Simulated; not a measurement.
# Angle-resolved view of the (110) face of zinc-blende BN (18-atom slab)

How far below the vacuum do the levels of the (110) face of zinc-blende BN (18-atom slab) lie, and where along the normal do they sit?

Calculated with an electronic-structure code; DFT, PBEsol, plane-wave PAW, scalar-relativistic; PAW set soft_1.

### Step 1. Starting point

The cell holds 18 atoms: 9 N and 9 B. Cell: a = 2.556 Å, b = 3.615 Å, c = 24.525 Å, α = 90.0°, β = 90.0°, γ = 90.0°. It derives from BN. How the cell was made: stoichiometric; both faces alike; atomic planes: 9. Regions: L1, 2 atoms (1 B and 1 N); L2, 2 atoms (1 N and 1 B); L3, 2 atoms (1 N and 1 B); mid, 6 atoms (3 B and 3 N); rest, 6 atoms (3 B and 3 N). Vacuum lies along c.

As a file:

```cif
data_structure
_symmetry_space_group_name_H-M 'P 1'
_symmetry_Int_Tables_number 1
_cell_length_a 2.5562
_cell_length_b 3.6150
_cell_length_c 24.5248
_cell_angle_alpha 90.000
_cell_angle_beta 90.000
_cell_angle_gamma 90.000
_cell_volume 226.62
loop_
_atom_site_label
_atom_site_type_symbol
_atom_site_fract_x
_atom_site_fract_y
_atom_site_fract_z
_atom_site_occupancy
N1 N 0.50000 0.25000 0.71457 1
B2 B 0.00000 0.00000 0.69826 1
B3 B 0.50000 0.50000 0.65634 1
N4 N 0.00000 0.75000 0.65634 1
B5 B 0.00000 0.00000 0.60423 1
N6 N 0.50000 0.25000 0.60423 1
B7 B 0.50000 0.50000 0.55211 1
N8 N 0.00000 0.75000 0.55211 1
B9 B 0.00000 0.00000 0.50000 1
N10 N 0.50000 0.25000 0.50000 1
B11 B 0.50000 0.50000 0.44789 1
N12 N 0.00000 0.75000 0.44789 1
B13 B 0.00000 0.00000 0.39577 1
N14 N 0.50000 0.25000 0.39577 1
B15 B 0.50000 0.50000 0.34366 1
N16 N 0.00000 0.75000 0.34366 1
B17 B 0.00000 0.00000 0.30174 1
N18 N 0.50000 0.25000 0.28543 1
```

### Step 2. Relaxing the atoms

Levels and vacuum steps follow bond lengths, so the atoms are relaxed first. 6 atoms are held to stand for the bulk.

input.yaml reads:

```yaml
crystal:
  lattice:
    - [2.556191014, 0.0, 0.0]
    - [0.0, 3.615, 0.0]
    - [0.0, 0.0, 24.524764056]
  atoms:
    - { symbol: "N", position: [0.5, 0.25, 0.714574216] }
    - { symbol: B, position: [0.0, 0.0, 0.698264172] }
    - { symbol: B, position: [0.5, 0.5, 0.656343462] }
    - { symbol: "N", position: [1.0, 0.75, 0.656343462] }
    - { symbol: B, position: [0.0, 0.0, 0.604228975] }
    - { symbol: "N", position: [0.5, 0.25, 0.604228975] }
    - { symbol: B, position: [0.5, 0.5, 0.552114487] }
    - { symbol: "N", position: [1.0, 0.75, 0.552114487] }
    - { symbol: B, position: [0.0, 0.0, 0.5] }
    - { symbol: "N", position: [0.5, 0.25, 0.5] }
    - { symbol: B, position: [0.5, 0.5, 0.447885513] }
    - { symbol: "N", position: [1.0, 0.75, 0.447885513] }
    - { symbol: B, position: [0.0, 0.0, 0.395771025] }
    - { symbol: "N", position: [0.5, 0.25, 0.395771025] }
    - { symbol: B, position: [0.5, 0.5, 0.343656538] }
    - { symbol: "N", position: [1.0, 0.75, 0.343656538] }
    - { symbol: B, position: [0.0, 0.0, 0.301735828] }
    - { symbol: "N", position: [0.5, 0.25, 0.285425784] }
kpoints:
  mp_grid: { grid: [8, 6, 1] }
scf:
  occupations: { method: fermi_dirac, width: 0.02 }
  n_extra_bands: 14
hamiltonian:
  xc: pbesol
  pseudopotentials: { kind: paw, paw: { folder: soft_1 }, xc_functional: pbe }
output:
  forces: true
  write_potential: true
  volumetric_format: []
relax:
  f_tol: 0.03
  max_steps: 45
  constraints: [{ sites: [6, 7, 8, 9, 10, 11] }]
```

Command:

```bash
$ dft run input.yaml --threads 4 --pin off --max-ram 11264MiB --backend cpu --events-out ev --progress --plain --runs-dir out
```

Numbers of over 12 decimals in the logs are rounded to 6 here.

Output:

```text
scf.n_extra_bands = 14 over 36 filled bands (N_el = 72.0): the run solves 50 bands
Engine: dft, x86_64-unknown-linux-gnu
Pseudopotentials: kind: paw
Pseudopotential: N, paw, valence charge 5, recommended cutoff 420 eV (normal), soft_1/N.paw
Pseudopotential: B, paw, valence charge 3, recommended cutoff 420 eV (normal), soft_1/B.paw
Functional definition: PBEsol
  exchange = pbesol_x
  correlation = pbesol_c
Crystal: 18 atoms, lattice volume = 226.624 Å³
Basis set: ecut = 420 eV, 4433 PW (Γ), exchange–correlation on 36×50×360 points (8 copies of the dense FFT grid, shifted against one another)
Bands: 50, of which v1, the nominal top of the filled ones, is band 36 counted from 1 (35 counted from 0)
Symmetry: 4 space group operations
Space group: Pmm2 (ITA 25), of the structure as read, at distance tolerance 6.1e-5 Å
k-points: 20 of 48 (time reversal used)
Non-local potential: N, projectors of the file, l = 0: 2, l = 1: 2, l = 2: 1
Non-local potential: B, projectors of the file, l = 0: 2, l = 1: 2, l = 2: 1
PAW form: soft (Blöchl's): semilocal exchange-correlation on the pseudo side does not see the compensation charge
PAW frozen core: N, regenerated for the run's functional, and the local potential with it (the file was generated under x = pbe(κ = 0.804, μ = 0.219515), c = pbe(β = 0.066725))
PAW frozen core: B, regenerated for the run's functional, and the local potential with it (the file was generated under x = pbe(κ = 0.804, μ = 0.219515), c = pbe(β = 0.066725))
PAW one-centre angular grid: N, 110 points (default); XC on 64 Gauss nodes
PAW one-centre angular grid: B, 110 points (default); XC on 64 Gauss nodes
Initial density: superposition of atomic densities (neutral atoms: chi_scale 0, normalization atom)
Initial wavefunctions: pseudopotential atomic-orbital guess
Functional: x = pbesol(κ = 0.804, μ = 0.123457), c = pbesol(β = 0.046)
SCF iter   1: F=—  HF=-4807.234200 eV  |F-HF|=—  |Δ(HF+E_count)|=         —  Δρ=1.16e-1  dr2=2.72e1  ethr=3.10e-3  ⟨swp⟩=10.1  Hψ=6079  notcnv=0  defer=41
preconditioner: auto → Resta (q_TF=auto, 2.254 Å⁻¹)  ε∞=2.5  [insulator: Δε(μ)=4.274 eV  Ē_g=16.819 eV  σ=0.020 eV  W_gap=1.00  n_scr=38 (ndim 8)  ℏωp=20.9 eV  f_vac=0.457  D(μ)=0.00/eV (n_scr^D=0)  ε∞_Penn≈2.5  vacuum switching on, ρ_ref=2.1e-2 e/Å³]
SCF iter   2: F=—  HF=-4799.125327 eV  |F-HF|=—  |Δ(HF+E_count)|=    8.11e0  Δρ=4.63e-2  dr2=3.05e0  ethr=3.10e-3  ⟨swp⟩=4.0  Hψ=2745  notcnv=0  defer=152
SCF iter   3: F=—  HF=-4798.470264 eV  |F-HF|=—  |Δ(HF+E_count)|=   6.55e-1  Δρ=2.20e-2  dr2=7.87e-1  ethr=3.10e-3  ⟨swp⟩=3.0  Hψ=1517  notcnv=0  defer=157
SCF iter   4: F=—  HF=-4798.352025 eV  |F-HF|=—  |Δ(HF+E_count)|=   1.18e-1  Δρ=8.38e-3  dr2=2.24e-1  ethr=1.09e-3  ⟨swp⟩=3.5  Hψ=2077  notcnv=0  defer=152
SCF iter   5: F=—  HF=-4798.309794 eV  |F-HF|=—  |Δ(HF+E_count)|=   4.22e-2  Δρ=1.62e-3  dr2=2.85e-3  ethr=3.11e-4  ⟨swp⟩=3.9  Hψ=2042  notcnv=0  defer=155
SCF iter   6: F=—  HF=-4798.311013 eV  |F-HF|=—  |Δ(HF+E_count)|=   1.22e-3  Δρ=5.37e-4  dr2=5.69e-4  ethr=3.96e-6  ⟨swp⟩=3.0  Hψ=2295  notcnv=0  defer=155
SCF iter   7: F=—  HF=-4798.310923 eV  |F-HF|=—  |Δ(HF+E_count)|=   9.00e-5  Δρ=1.35e-4  dr2=4.45e-5  ethr=7.90e-7  ⟨swp⟩=2.1  Hψ=1520  notcnv=0  defer=155
SCF iter   8: F=-4798.310918 eV  HF=-4798.310918 eV  |F-HF|=3.63e-7  |Δ(HF+E_count)|=   4.53e-6  Δρ=2.78e-5  dr2=1.39e-6  ethr=3.12e-8  ⟨swp⟩=14.8  Hψ=10660  notcnv=0
SCF 1 converged in 8 iterations: F = -4798.310918 eV  dr2 = 1.39e-6
  Residual-converged pass: ⟨swp⟩=1.1  Hψ=1081  notcnv=0  max |occ|·‖R‖ = 7.1e-9 eV (tolerance 1.0e-8 eV)  dr2=1.39e-6  dr2_onsite=6.73e-8  max |Δocc| = 0.0e0
  greatest PAW one-centre occupation: 0.800 electrons in one spin orbital (limit 2), on the N atom at site 15 (counted from 0), in its partial waves of l = 0
relax step   1: F+E_penalty+E_count = -4798.31091837 eV  Δ(F+E_penalty+E_count) = +0.000e0 eV  max|allowed force component| = 7.851e0 eV/Å  Δτ_max = 0.0000 Å  (8 SCF iters, dr2 threshold 2.25e-5 eV, accepted)
Initial density: handed on by an earlier stage of this run
Initial wavefunctions: those handed on with the density
iter 1 solved again at ethr=6.10e-4 eV; its pass at ethr=3.10e-3 eV (dr2=4.40e-1 eV) is discarded
SCF iter   1: F=—  HF=-4800.454155 eV  |F-HF|=—  |Δ(HF+E_count)|=         —  Δρ=1.56e-2  dr2=4.55e-1  ethr=6.10e-4  ⟨swp⟩=1.9  Hψ=4599  notcnv=0  defer=164
preconditioner: auto → Resta (q_TF=auto, 2.254 Å⁻¹)  ε∞=2.7  [insulator: Δε(μ)=2.592 eV  Ē_g=16.197 eV  σ=0.020 eV  W_gap=1.00  n_scr=38 (ndim 8)  ℏωp=20.9 eV  f_vac=0.474  D(μ)=0.00/eV (n_scr^D=0)  ε∞_Penn≈2.7  vacuum switching on, ρ_ref=1.9e-2 e/Å³]
SCF iter   2: F=—  HF=-4800.328950 eV  |F-HF|=—  |Δ(HF+E_count)|=   1.25e-1  Δρ=5.25e-3  dr2=5.11e-2  ethr=6.10e-4  ⟨swp⟩=3.8  Hψ=1633  notcnv=0  defer=164
SCF iter   3: F=—  HF=-4800.320300 eV  |F-HF|=—  |Δ(HF+E_count)|=   8.65e-3  Δρ=2.31e-3  dr2=6.77e-3  ethr=7.10e-5  ⟨swp⟩=4.5  Hψ=1845  notcnv=0  defer=168
SCF iter   4: F=—  HF=-4800.319875 eV  |F-HF|=—  |Δ(HF+E_count)|=   4.25e-4  Δρ=6.72e-4  dr2=6.15e-4  ethr=9.40e-6  ⟨swp⟩=2.4  Hψ=1882  notcnv=0  defer=164
SCF iter   5: F=—  HF=-4800.320006 eV  |F-HF|=—  |Δ(HF+E_count)|=   1.31e-4  Δρ=1.61e-4  dr2=4.73e-5  ethr=8.54e-7  ⟨swp⟩=2.4  Hψ=1585  notcnv=0  defer=164
SCF iter   6: F=-4800.320024 eV  HF=-4800.320025 eV  |F-HF|=8.04e-7  |Δ(HF+E_count)|=   1.93e-5  Δρ=4.99e-5  dr2=4.45e-6  ethr=6.57e-8  ⟨swp⟩=14.4  Hψ=10922  notcnv=0
SCF 2 converged in 6 iterations: F = -4800.320024 eV  dr2 = 4.45e-6
  greatest PAW one-centre occupation: 0.794 electrons in one spin orbital (limit 2), on the N atom at site 15 (counted from 0), in its partial waves of l = 0
relax step   2: F+E_penalty+E_count = -4800.32002445 eV  Δ(F+E_penalty+E_count) = -2.009e0 eV  max|allowed force component| = 3.704e0 eV/Å  Δτ_max = 0.1025 Å  (6 SCF iters, dr2 threshold 1.00e-4 eV, accepted)
iter 1 solved again at ethr=7.85e-4 eV; its pass at ethr=3.10e-3 eV (dr2=5.65e-1 eV) is discarded
SCF iter   1: F=—  HF=-4801.099403 eV  |F-HF|=—  |Δ(HF+E_count)|=         —  Δρ=1.58e-2  dr2=5.92e-1  ethr=7.85e-4  ⟨swp⟩=2.2  Hψ=4507  notcnv=0  defer=160
preconditioner: auto → Resta (q_TF=auto, 2.254 Å⁻¹)  ε∞=2.6  [insulator: Δε(μ)=2.512 eV  Ē_g=16.299 eV  σ=0.020 eV  W_gap=1.00  n_scr=38 (ndim 8)  ℏωp=20.9 eV  f_vac=0.481  D(μ)=0.00/eV (n_scr^D=0)  ε∞_Penn≈2.6  vacuum switching on, ρ_ref=1.9e-2 e/Å³]
SCF iter   2: F=—  HF=-4800.927885 eV  |F-HF|=—  |Δ(HF+E_count)|=   1.72e-1  Δρ=5.56e-3  dr2=5.71e-2  ethr=7.85e-4  ⟨swp⟩=4.2  Hψ=1675  notcnv=0  defer=164
SCF iter   3: F=—  HF=-4800.915189 eV  |F-HF|=—  |Δ(HF+E_count)|=   1.27e-2  Δρ=1.87e-3  dr2=4.42e-3  ethr=7.92e-5  ⟨swp⟩=4.5  Hψ=1981  notcnv=0  defer=174
SCF iter   4: F=—  HF=-4800.915194 eV  |F-HF|=—  |Δ(HF+E_count)|=   4.08e-6  Δρ=6.17e-4  dr2=5.74e-4  ethr=6.15e-6  ⟨swp⟩=3.5  Hψ=1968  notcnv=0  defer=162
SCF iter   5: F=—  HF=-4800.915258 eV  |F-HF|=—  |Δ(HF+E_count)|=   6.43e-5  Δρ=1.67e-4  dr2=4.63e-5  ethr=1.39e-7  ⟨swp⟩=12.9  Hψ=10846  notcnv=0
SCF iter   6: F=-4800.915278 eV  HF=-4800.915277 eV  |F-HF|=3.36e-7  |Δ(HF+E_count)|=   1.94e-5  Δρ=3.38e-5  dr2=2.05e-6  ethr=6.44e-8  ⟨swp⟩=13.9  Hψ=10029  notcnv=0
SCF 3 converged in 6 iterations: F = -4800.915278 eV  dr2 = 2.05e-6
  Residual-converged pass: ⟨swp⟩=1.1  Hψ=1082  notcnv=0  max |occ|·‖R‖ = 7.1e-9 eV (tolerance 1.0e-8 eV)  dr2=2.05e-6  dr2_onsite=6.50e-8  max |Δocc| = 0.0e0
  greatest PAW one-centre occupation: 0.794 electrons in one spin orbital (limit 2), on the N atom at site 17 (counted from 0), in its partial waves of l = 0
relax step   3: F+E_penalty+E_count = -4800.91527760 eV  Δ(F+E_penalty+E_count) = -5.953e-1 eV  max|allowed force component| = 3.823e-1 eV/Å  Δτ_max = 0.1065 Å  (6 SCF iters, dr2 threshold 1.00e-4 eV, accepted)
SCF iter   1: F=—  HF=-4800.920890 eV  |F-HF|=—  |Δ(HF+E_count)|=         —  Δρ=3.78e-3  dr2=2.10e-2  ethr=1.15e-3  ⟨swp⟩=4.8  Hψ=2423  notcnv=0  defer=155
preconditioner: auto → Resta (q_TF=auto, 2.254 Å⁻¹)  ε∞=2.7  [insulator: Δε(μ)=2.397 eV  Ē_g=16.119 eV  σ=0.020 eV  W_gap=1.00  n_scr=38 (ndim 8)  ℏωp=20.9 eV  f_vac=0.476  D(μ)=0.00/eV (n_scr^D=0)  ε∞_Penn≈2.7  vacuum switching on, ρ_ref=1.9e-2 e/Å³]
SCF iter   2: F=—  HF=-4800.915967 eV  |F-HF|=—  |Δ(HF+E_count)|=   4.92e-3  Δρ=1.86e-3  dr2=3.97e-3  ethr=2.92e-5  ⟨swp⟩=4.2  Hψ=2072  notcnv=0  defer=159
SCF iter   3: F=—  HF=-4800.916165 eV  |F-HF|=—  |Δ(HF+E_count)|=   1.98e-4  Δρ=4.68e-4  dr2=4.06e-4  ethr=5.52e-6  ⟨swp⟩=2.7  Hψ=1556  notcnv=0  defer=160
SCF iter   4: F=—  HF=-4800.916181 eV  |F-HF|=—  |Δ(HF+E_count)|=   1.65e-5  Δρ=1.60e-4  dr2=5.90e-5  ethr=5.63e-7  ⟨swp⟩=3.0  Hψ=1644  notcnv=0  defer=160
SCF iter   5: F=-4800.916186 eV  HF=-4800.916184 eV  |F-HF|=1.33e-6  |Δ(HF+E_count)|=   3.21e-6  Δρ=3.83e-5  dr2=2.83e-6  ethr=1.27e-8  ⟨swp⟩=14.2  Hψ=10778  notcnv=0
SCF 4 converged in 5 iterations: F = -4800.916186 eV  dr2 = 2.83e-6
  greatest PAW one-centre occupation: 0.792 electrons in one spin orbital (limit 2), on the N atom at site 17 (counted from 0), in its partial waves of l = 0
relax step   4: F+E_penalty+E_count = -4800.91618567 eV  Δ(F+E_penalty+E_count) = -9.081e-4 eV  max|allowed force component| = 4.767e-1 eV/Å  Δτ_max = 0.0512 Å  (5 SCF iters, dr2 threshold 9.14e-6 eV, accepted)
SCF iter   1: F=—  HF=-4800.940792 eV  |F-HF|=—  |Δ(HF+E_count)|=         —  Δρ=1.92e-3  dr2=9.07e-3  ethr=8.72e-5  ⟨swp⟩=6.3  Hψ=2799  notcnv=0  defer=153
preconditioner: auto → Resta (q_TF=auto, 2.254 Å⁻¹)  ε∞=2.7  [insulator: Δε(μ)=2.392 eV  Ē_g=16.121 eV  σ=0.020 eV  W_gap=1.00  n_scr=38 (ndim 8)  ℏωp=20.9 eV  f_vac=0.479  D(μ)=0.00/eV (n_scr^D=0)  ε∞_Penn≈2.7  vacuum switching on, ρ_ref=1.9e-2 e/Å³]
SCF iter   2: F=—  HF=-4800.938850 eV  |F-HF|=—  |Δ(HF+E_count)|=   1.94e-3  Δρ=9.79e-4  dr2=1.35e-3  ethr=1.26e-5  ⟨swp⟩=3.8  Hψ=1834  notcnv=0  defer=156
SCF iter   3: F=—  HF=-4800.938833 eV  |F-HF|=—  |Δ(HF+E_count)|=   1.66e-5  Δρ=2.81e-4  dr2=1.77e-4  ethr=1.88e-6  ⟨swp⟩=3.0  Hψ=1625  notcnv=0  defer=154
SCF iter   4: F=—  HF=-4800.938832 eV  |F-HF|=—  |Δ(HF+E_count)|=   6.67e-7  Δρ=9.06e-5  dr2=1.72e-5  ethr=2.46e-7  ⟨swp⟩=2.8  Hψ=1553  notcnv=0  defer=153
SCF iter   5: F=-4800.938838 eV  HF=-4800.938838 eV  |F-HF|=4.96e-7  |Δ(HF+E_count)|=   6.17e-6  Δρ=3.13e-5  dr2=1.85e-6  ethr=1.97e-8  ⟨swp⟩=13.8  Hψ=9509  notcnv=0
SCF 5 converged in 5 iterations: F = -4800.938838 eV  dr2 = 1.85e-6
  greatest PAW one-centre occupation: 0.793 electrons in one spin orbital (limit 2), on the N atom at site 17 (counted from 0), in its partial waves of l = 0
relax step   5: F+E_penalty+E_count = -4800.93883798 eV  Δ(F+E_penalty+E_count) = -2.265e-2 eV  max|allowed force component| = 7.174e-2 eV/Å  Δτ_max = 0.0259 Å  (5 SCF iters, dr2 threshold 1.42e-5 eV, accepted)
SCF iter   1: F=—  HF=-4800.939311 eV  |F-HF|=—  |Δ(HF+E_count)|=         —  Δρ=4.31e-4  dr2=4.57e-4  ethr=4.07e-6  ⟨swp⟩=2.8  Hψ=2189  notcnv=0  defer=153
preconditioner: auto → Resta (q_TF=auto, 2.254 Å⁻¹)  ε∞=2.7  [insulator: Δε(μ)=2.391 eV  Ē_g=16.133 eV  σ=0.020 eV  W_gap=1.00  n_scr=38 (ndim 8)  ℏωp=20.9 eV  f_vac=0.478  D(μ)=0.00/eV (n_scr^D=0)  ε∞_Penn≈2.7  vacuum switching on, ρ_ref=1.9e-2 e/Å³]
SCF iter   2: F=—  HF=-4800.939177 eV  |F-HF|=—  |Δ(HF+E_count)|=   1.34e-4  Δρ=1.74e-4  dr2=3.93e-5  ethr=6.35e-7  ⟨swp⟩=2.3  Hψ=1784  notcnv=0  defer=154
SCF iter   3: F=—  HF=-4800.939181 eV  |F-HF|=—  |Δ(HF+E_count)|=   3.69e-6  Δρ=5.84e-5  dr2=4.01e-6  ethr=5.46e-8  ⟨swp⟩=2.0  Hψ=1515  notcnv=0  defer=153
SCF iter   4: F=—  HF=-4800.939180 eV  |F-HF|=—  |Δ(HF+E_count)|=   5.40e-7  Δρ=1.63e-5  dr2=3.95e-7  ethr=5.57e-9  ⟨swp⟩=3.0  Hψ=1687  notcnv=0  defer=153
SCF iter   5: F=-4800.939180 eV  HF=-4800.939180 eV  |F-HF|=3.78e-9  |Δ(HF+E_count)|=   1.64e-9  Δρ=3.56e-6  dr2=2.40e-8  ethr=1.39e-10  ⟨swp⟩=11.6  Hψ=8070  notcnv=0
SCF 6 converged in 5 iterations: F = -4800.939180 eV  dr2 = 2.40e-8
relax step   6: F+E_penalty+E_count = -4800.93918001 eV  Δ(F+E_penalty+E_count) = -3.420e-4 eV  max|allowed force component| = 3.230e-2 eV/Å  Δτ_max = 0.0033 Å  (5 SCF iters, accepted)
SCF iter   1: F=—  HF=-4800.939274 eV  |F-HF|=—  |Δ(HF+E_count)|=         —  Δρ=1.25e-4  dr2=5.97e-5  ethr=6.31e-7  ⟨swp⟩=2.0  Hψ=2136  notcnv=0  defer=153
preconditioner: auto → Resta (q_TF=auto, 2.254 Å⁻¹)  ε∞=2.7  [insulator: Δε(μ)=2.397 eV  Ē_g=16.133 eV  σ=0.020 eV  W_gap=1.00  n_scr=38 (ndim 8)  ℏωp=20.9 eV  f_vac=0.478  D(μ)=0.00/eV (n_scr^D=0)  ε∞_Penn≈2.7  vacuum switching on, ρ_ref=1.9e-2 e/Å³]
SCF iter   2: F=—  HF=-4800.939269 eV  |F-HF|=—  |Δ(HF+E_count)|=   4.23e-6  Δρ=5.55e-5  dr2=4.15e-6  ethr=8.29e-8  ⟨swp⟩=2.1  Hψ=1714  notcnv=0  defer=153
SCF iter   3: F=—  HF=-4800.939268 eV  |F-HF|=—  |Δ(HF+E_count)|=   1.01e-6  Δρ=1.94e-5  dr2=4.54e-7  ethr=5.76e-9  ⟨swp⟩=2.0  Hψ=1517  notcnv=0  defer=153
SCF iter   4: F=-4800.939268 eV  HF=-4800.939268 eV  |F-HF|=2.80e-8  |Δ(HF+E_count)|=   7.93e-8  Δρ=6.30e-6  dr2=5.57e-8  ethr=1.39e-10  ⟨swp⟩=12.1  Hψ=8330  notcnv=0
SCF 7 converged in 4 iterations: F = -4800.939268 eV  dr2 = 5.57e-8
relax step   7: F+E_penalty+E_count = -4800.93926837 eV  Δ(F+E_penalty+E_count) = -8.836e-5 eV  max|allowed force component| = 1.737e-3 eV/Å  Δτ_max = 0.0012 Å  (4 SCF iters, accepted)
NSCF: frozen V_eff on 20 k-points
the search or the solves at the SCF's close seem to have found levels that the self-consistency loop had missed (the run counts 3). By its estimate they hold under 1e-12 electrons; where the run keeps them, the occupations were computed again with them
WARN: The output density's exchange-correlation potential varies sharply where the density is thin. Do not read a vacuum level from v_tot or v_xc, or from such a field of the output density. On a cell that repeats whose density bears no net charge and no dipole along the vacuum's axis use v_es (v_loc + v_h of the components); under efield.dipole_correction with no amplitude use v_es + v_field, which holds any externa [...]
SCF converged after 4 iterations
Free energy (F): -4800.939268 eV
Harris-Foulkes:  -4800.939268 eV  (|F-HF|=2.80e-8)
Internal energy: -4800.939268 eV  (E = F + TS)
E sigma→0 (E₀):  -4800.939268 eV
Fermi energy:    2.940720 eV
--- Per-component energies (eV) ---
  E_band       = -445.746132
  E_kinetic    = 1639.370577
  E_local      = -60843.127730  (includes V_loc(G=0)·N_el)
  E_nonlocal   = 383.739396
  E_hartree    = 29806.804461
  E_xc         = -828.628245
  E_vxc        = -1028.124084  (∫ρ·V_xc dr)
  E_paw        = -1788.805485  (= ΣΔE_a)
  E_vpaw       = -211.231604  (= ΣTr[D̂ρ^β])
  E_aug_tail   = 0.008345  (compensation charges beyond the density's cutoff)
  E_ewald      = 26829.314125
  E_core_change = 0.385288  (= ΣΔE_core)
  E_smearing   = -0.000000  (= −TS)
  E_closure    = 0.000000  (closes the sum)
  Σ components = -4800.939268   (vs F -4800.939268, Δ=0.00e0)
--- Forces (eV/Å), atoms counted from 1 ---
  atom   1  N      0.00000000    -0.00030260    -0.00009448
  atom   2  B      0.00000000    -0.00094007    -0.00066572
  atom   3  B      0.00000000     0.00151793     0.00042175
  atom   4  N     -0.00000000    -0.00134440     0.00059660
  atom   5  B      0.00000000     0.00000561    -0.00163118
  atom   6  N      0.00000000     0.00055474     0.00173694
  atom   7  B     -0.00000000    -0.02852805    -0.00896203
  atom   8  N     -0.00000000    -0.02794276    -0.05820177
  atom   9  B      0.00000000     0.07195575     0.00000000
  atom  10  N      0.00000000     0.04189564     0.00000000
  atom  11  B     -0.00000000    -0.02852805     0.00896203
  atom  12  N     -0.00000000    -0.02794276     0.05820177
  atom  13  B      0.00000000     0.00000561     0.00163118
  atom  14  N      0.00000000     0.00055474    -0.00173694
  atom  15  B      0.00000000     0.00151793    -0.00042175
  atom  16  N     -0.00000000    -0.00134440    -0.00059660
  atom  17  B      0.00000000    -0.00094007     0.00066572
  atom  18  N      0.00000000    -0.00030260     0.00009448
  max |Σ_I F_I| component: 1.08e-4 eV/Å
--- Band table (eV; the first three rows and the last of 20) ---
  k-point 0: bands = [... 32 lower, 0.9923, 1.2964, 1.6180, 1.7407, 6.0649, 6.8077, 7.2336, 7.5631, ... 10 higher]
  k-point 1: bands = [... 32 lower, 0.6066, 0.7909, 1.4974, 1.7040, 6.2726, 6.7725, 7.2603, 7.7890, ... 10 higher]
  k-point 2: bands = [... 32 lower, -0.1551, 0.0184, 1.4295, 1.4664, 6.4702, 6.6352, 7.7400, 8.5866, ... 10 higher]
  k-point 19: bands = [... 32 lower, -0.9180, -0.7143, 1.5793, 1.6838, 5.7741, 5.8304, 10.3967, 10.4884, ... 10 higher]
--- Relaxed structure (7 steps of the walk, 7 accepted, 0 SCFs on fresh bases) ---
  F+E_penalty+E_count = -4800.93926837 eV   max|allowed force component| = 1.737e-3 eV/Å
  atoms:
    - { symbol: N, position: [0.5, 0.235517, 0.707590] }
    - { symbol: B, position: [0, 0.051974, 0.698881] }
    - { symbol: B, position: [0.5, 0.502934, 0.658101] }
    - { symbol: N, position: [1.0, 0.745480, 0.657146] }
    - { symbol: B, position: [0, 0.00255342, 0.603470] }
    - { symbol: N, position: [0.5, 0.251506, 0.603876] }
    - { symbol: B, position: [0.5, 0.500000, 0.552114487] }
    - { symbol: N, position: [1.0, 0.750000, 0.552114487] }
    - { symbol: B, position: [0.0, 0.0, 0.5] }
    - { symbol: N, position: [0.5, 0.250000, 0.5] }
    - { symbol: B, position: [0.5, 0.500000, 0.447885513] }
    - { symbol: N, position: [1.0, 0.750000, 0.447885513] }
    - { symbol: B, position: [0, 0.00255342, 0.396530] }
    - { symbol: N, position: [0.5, 0.251506, 0.396124] }
    - { symbol: B, position: [0.5, 0.502934, 0.341899] }
    - { symbol: N, position: [1.0, 0.745480, 0.342854] }
    - { symbol: B, position: [0, 0.051974, 0.301119] }
    - { symbol: N, position: [0.5, 0.235517, 0.292410] }
```

It took 96 s on 4 threads of Intel Xeon at 2.50GHz (Skylake/Cascade Lake), shared host; peak memory 0.65 GiB.

(Continued in part 2 of 3.)

[Logs are printed without paths, hosts, clocks, repeated set-up lines and the standing remarks that a program may print on its own settings, such as how far it seeks lower states.]

[Hosts, paths, dates, database ids (printed as entryN), source tags and the programs' standing remarks are cut or masked in the printed files.]

[Maps of the electrostatic potential energy from the program leave out the sawtooth potential of an applied field or a dipole correction, so their vacuum need not be flat; work functions include it.]
